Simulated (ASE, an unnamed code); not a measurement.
# Σ5 (001) twist boundary in a YSe-LaSe solid solution (80 atoms): cost and accuracy of settings, part 2 of 2

Aim: see how far forces, energy and pressure of Σ5 (001) twist boundary in a YSe-LaSe solid solution (80 atoms) move when the settings change, and what each change costs. A setting counts as converged where the r.m.s. difference of forces stays under 1 % of the r.m.s. force.

unnamed code; Kohn-Sham DFT, PBE, PAW (set soft_2, large core), plane waves.

The cell: 18 La, 40 Se and 22 Y. The host structure and its lattice constant were typed by rule, without a check against the phase diagram. The levels lack spin–orbit coupling.

So far. Step 5 (Cutoff 350 eV): Forces differ from the reference by 0.23 meV/Å r.m.s., 0.056 % of their size, well within a tolerance of 1 %; the energy by +2.6 meV/atom. Step 6 (Γ point alone): Forces differ from the reference by 92 meV/Å r.m.s., 23 % of their size, far over a tolerance of 1 %; the energy by -4.4 meV/atom. The setting is coarser than the default on purpose.

### 9. Local order

These statistics describe the geometry on which the runs were made.

Density 6.09 g/cm³, 25.95 Å³ an atom.

Pair distribution functions g(r), in bins of 0.2 Å:

| r (Å) | total | Se-Se | Se-Y | Se-La | Y-Y | Y-La | La-La |
| --- | --- | --- | --- | --- | --- | --- | --- |
| 2.80 | 0.75 | 0.00 | 1.93 | 0.97 | 0.00 | 0.00 | 0.00 |
| 3.00 | 5.86 | 0.00 | 11.51 | 11.93 | 0.00 | 0.00 | 0.00 |
| 3.20 | 0.05 | 0.00 | 0.00 | 0.22 | 0.00 | 0.00 | 0.00 |
| 3.40 | 0.09 | 0.00 | 0.00 | 0.21 | 0.00 | 0.17 | 0.42 |
| 3.60 | 0.29 | 0.66 | 0.00 | 0.00 | 0.55 | 0.67 | 0.00 |
| 3.80 | 0.29 | 0.00 | 0.59 | 0.57 | 0.00 | 0.00 | 0.00 |
| 4.00 | 0.16 | 0.37 | 0.00 | 0.00 | 0.21 | 0.25 | 0.31 |
| 4.20 | 6.08 | 11.61 | 0.48 | 0.46 | 12.72 | 11.64 | 10.70 |
| 4.40 | 0.43 | 0.85 | 0.00 | 0.00 | 0.00 | 0.97 | 1.85 |
| 4.60 | 0.00 | 0.00 | 0.00 | 0.00 | 0.00 | 0.00 | 0.00 |
| 4.80 | 0.01 | 0.00 | 0.04 | 0.00 | 0.00 | 0.00 | 0.00 |
| 5.00 | 1.99 | 0.00 | 4.15 | 3.72 | 0.00 | 0.08 | 0.00 |
| 5.20 | 0.91 | 0.31 | 1.49 | 1.59 | 0.26 | 0.31 | 0.19 |
| 5.40 | 0.11 | 0.00 | 0.07 | 0.40 | 0.00 | 0.00 | 0.00 |
| 5.60 | 0.02 | 0.03 | 0.00 | 0.00 | 0.00 | 0.07 | 0.00 |
| 5.80 | 1.60 | 3.18 | 0.00 | 0.00 | 3.12 | 3.36 | 2.98 |
| 6.00 | 0.14 | 0.29 | 0.00 | 0.00 | 0.29 | 0.24 | 0.29 |
| 6.20 | 0.24 | 0.21 | 0.24 | 0.21 | 0.09 | 0.48 | 0.13 |
| 6.40 | 0.63 | 0.58 | 0.78 | 0.65 | 0.50 | 0.61 | 0.25 |
| 6.60 | 4.39 | 0.14 | 8.72 | 8.52 | 0.08 | 0.19 | 0.23 |
| 6.80 | 0.59 | 0.34 | 0.62 | 1.11 | 0.45 | 0.23 | 0.34 |
| 7.00 | 0.06 | 0.00 | 0.18 | 0.07 | 0.00 | 0.00 | 0.00 |
| 7.20 | 3.39 | 6.80 | 0.00 | 0.00 | 6.48 | 7.67 | 4.93 |
| 7.40 | 0.72 | 0.77 | 0.60 | 0.59 | 0.37 | 0.87 | 1.87 |
| 7.60 | 0.08 | 0.20 | 0.02 | 0.00 | 0.18 | 0.07 | 0.00 |
| 7.80 | 0.41 | 0.27 | 0.55 | 0.53 | 0.22 | 0.35 | 0.17 |

Bonds by pair of elements; cutoffs follow the first minimum of g(r), held within bounds set by covalent radii, and pairs that aren't listed don't count as bonded:

| pair A-B | cutoff (Å) | bonds | mean length (Å) | spread (Å) | shortest (Å) | B about A | A about B |
| --- | --- | --- | --- | --- | --- | --- | --- |
| Se-Y | 3.63 | 123 | 2.93 | 0.028 | 2.86 | 3.08 | 5.59 |
| Se-La | 3.83 | 108 | 3.00 | 0.21 | 2.87 | 2.7 | 6 |

How many atoms have how many bonded neighbours:

| element | mean | 5 | 6 |
| --- | --- | --- | --- |
| La | 6 | 0 | 18 |
| Se | 5.78 | 9 | 31 |
| Y | 5.59 | 9 | 13 |

Bond angles, per cent of each kind in bins of 5°:

| angle (°) | Se-Y-Se | La-Se-Y | Se-La-Se | Y-Se-Y | La-Se-La |
| --- | --- | --- | --- | --- | --- |
| 60–65 | 0.0 | 1.8 | 2.6 | 0.0 | 1.7 |
| 65–70 | 0.0 | 0.0 | 0.0 | 0.0 | 0.0 |
| 70–75 | 0.0 | 0.0 | 0.0 | 0.0 | 0.0 |
| 75–80 | 0.0 | 0.0 | 0.4 | 0.0 | 0.0 |
| 80–85 | 0.0 | 0.0 | 2.2 | 0.0 | 6.0 |
| 85–90 | 43.2 | 35.2 | 35.2 | 37.3 | 44.0 |
| 90–95 | 36.8 | 37.7 | 34.4 | 44.9 | 25.9 |
| 95–100 | 0.0 | 1.8 | 2.6 | 0.0 | 1.7 |
| 100–105 | 0.0 | 0.0 | 0.0 | 0.0 | 0.0 |
| 105–110 | 0.0 | 0.0 | 0.0 | 0.0 | 0.0 |
| 110–115 | 0.0 | 0.0 | 0.0 | 0.0 | 0.0 |
| 115–120 | 0.0 | 1.1 | 2.6 | 0.0 | 3.5 |
| 120–125 | 0.0 | 0.0 | 0.0 | 0.0 | 0.0 |
| 125–130 | 0.0 | 0.0 | 0.0 | 0.0 | 0.0 |
| 130–135 | 0.0 | 0.0 | 0.0 | 0.0 | 0.0 |
| 135–140 | 0.0 | 0.0 | 0.0 | 0.0 | 0.0 |
| 140–145 | 0.0 | 0.0 | 0.0 | 0.0 | 0.0 |
| 145–150 | 0.0 | 0.4 | 0.4 | 0.0 | 0.0 |
| 150–155 | 0.0 | 1.4 | 2.2 | 0.0 | 1.7 |
| 155–160 | 0.0 | 0.0 | 0.0 | 0.0 | 0.0 |
| 160–165 | 0.0 | 0.0 | 0.0 | 0.0 | 0.0 |
| 165–170 | 0.0 | 0.0 | 0.0 | 0.0 | 0.0 |
| 170–175 | 0.0 | 0.0 | 0.0 | 0.0 | 0.0 |
| 175–180 | 20.0 | 20.6 | 17.4 | 17.7 | 15.5 |

Bond angles (no mean is given where the spread exceeds 20°):

| angle | count | mean (°) | spread (°) |
| --- | --- | --- | --- |
| Se-Y-Se | 285 | - | - |
| La-Se-Y | 281 | - | - |
| Se-La-Se | 270 | - | - |
| Y-Se-Y | 158 | - | - |
| La-Se-La | 116 | - | - |

Bond length by coordination (bonds to H left out):

| element | coordination | atoms | mean bond length (Å) |
| --- | --- | --- | --- |
| Se | 5 | 9 | 2.93 |
| Se | 6 | 31 | 2.97 |
| Y | 5 | 9 | 2.93 |
| Y | 6 | 13 | 2.93 |

For some of the pairs, g(r) has its first main peak near 4.15 Å (Se-Se), 2.93 Å (Se-Y), 2.94 Å (Se-La), 4.14 Å (Y-Y), 4.15 Å (Y-La) and 4.14 Å (La-La). By these cutoffs all La atoms have 6, 78 % of Se atoms have 6 and 59 % of Y atoms have 6 bonded neighbours.

Local excerpt of 13 atoms (numbers count through the whole input) about Se24, which bears the longest force; x, y, z are measured from there.

| atom | x | y | z | distance (Å) | bonds | Löwdin charge (e) | Fx | Fy | Fz (eV/Å) |
| --- | --- | --- | --- | --- | --- | --- | --- | --- | --- |
| Se24 | 0.00 | 0.00 | 0.00 | 0.00 | 6 | -0.19 | 1.05 | -0.74 | 0.69 |
| La23 | -2.72 | 0.92 | -0.03 | 2.87 | 6 | 0.05 | -0.30 | 0.26 | 0.23 |
| Y19 | -0.87 | -2.77 | -0.05 | 2.90 | 6 | 0.42 | -0.10 | -0.02 | 0.35 |
| Y33 | 0.09 | 0.03 | 2.91 | 2.91 | 5 | 0.45 | -0.36 | -0.06 | -0.57 |
| La13 | 0.06 | 0.03 | -2.96 | 2.96 | 6 | 0.06 | -0.04 | -0.28 | 0.08 |
| La29 | 0.97 | 2.81 | -0.02 | 2.98 | 6 | 0.05 | -0.01 | -0.38 | 0.04 |
| Y21 | 2.85 | -0.95 | 0.04 | 3.01 | 6 | 0.44 | -0.23 | 0.11 | -0.11 |
| Se22 | -3.65 | -1.84 | -0.03 | 4.09 | 6 | -0.23 | -0.23 | -0.73 | -0.19 |
| Se36 | -2.71 | 0.96 | 2.94 | 4.11 | 6 | -0.22 | 0.59 | 0.59 | 0.53 |
| Se8 | -0.86 | -2.79 | -2.90 | 4.12 | 6 | -0.18 | -0.05 | 0.28 | 0.09 |
| Se16 | -2.74 | 0.93 | -2.95 | 4.13 | 6 | -0.17 | -0.79 | -0.41 | -0.86 |
| Se38 | 0.97 | 2.78 | 2.90 | 4.13 | 5 | -0.25 | -0.55 | 0.23 | 0.73 |
| Se32 | -1.81 | 3.73 | 0.02 | 4.15 | 6 | -0.18 | -0.50 | 0.71 | 0.50 |

The column of bonds counts only the pairs Se-Y within 3.63 Å, Se-La within 3.83 Å; other neighbours, such as metal atoms beside each other in a compound, aren't counted, and periodic images can show an atom twice.

### 10. What came out

| Property | Result |
| --- | --- |
| free energy per atom | -3755.4987 eV/atom |
| density | 6.09 g/cm³ |
| pressure | 1.808 GPa |
| r.m.s. force component | 0.4067 eV/Å |
| wall time of the 5 DFT runs | 19 min |

**Reading.** No finished run tests a higher cutoff or a denser k-mesh on its own, so convergence there is open, and in a cell without a clear gap sampling can be the largest error. Of the numerical variants, cutoff 350 eV (0.056 %) and support functions low (0.12 %) stay within 1 % of the reference; Γ point alone (23 %) lies over 1 %. The change to functional revPBE moves the forces by 7.8 meV/Å r.m.s. (1.9 %). Differences between support functions and plane waves include what basis error the plane-wave run still has.

10 levels are partly filled, by over 2 % (on the run's k-points): no clear gap opens at this level. Levels of broken or missing bonds inside a gap of the host would look the same. Forces differ by site in this geometry: Y atoms with 5 neighbours bear 0.86 eV/Å on average, against 0.18 eV/Å for those with 6. By these cutoffs all La atoms have 6, 78 % of Se atoms have 6 and 59 % of Y atoms have 6 bonded neighbours.

**Limits.** The geometry was built by rule, was displaced at random and isn't relaxed at this level: its force components are 0.41 eV/Å r.m.s. The pressure of 1.8 GPa belongs to a cell and atoms that aren't relaxed at this level.

Measured cost of this study's runs, whether or not they are used above (La9Y11Se20, 80 atoms), on shared hosts:

| program | run | level | k-mesh | cutoff | hardware | wall time |
| --- | --- | --- | --- | --- | --- | --- |
| ASE | building the cell | – | – | – | 1 thread of Intel Xeon at 2.80GHz (Skylake/Cascade Lake) | 2.5 s |
| unnamed code | SCF and DOS | PBE | 2×2×1 | 420 eV | 4 threads of AMD EPYC 7R43 (Zen 3) | 7.2 min |
| unnamed code | SCF and DOS | revPBE | 2×2×1 | 420 eV | 4 threads of AMD EPYC 7R43 (Zen 3) | 4 min |
| unnamed code | SCF | PBE, low-accuracy support functions | 2×2×1 | 420 eV | 4 threads of AMD EPYC 7R43 (Zen 3) | 3.8 min |
| unnamed code | SCF and DOS | PBE | 2×2×1 | 350 eV | 4 threads of AMD EPYC 7R43 (Zen 3) | 2.9 min |
| unnamed code | SCF and DOS (altered settings) | PBE | 1×1×1 | 420 eV | 4 threads of AMD EPYC 7R43 (Zen 3) | 41 s |

[Hosts, paths, dates, database ids (printed as entryN), source tags and the programs' standing remarks are cut or masked in the printed files.]
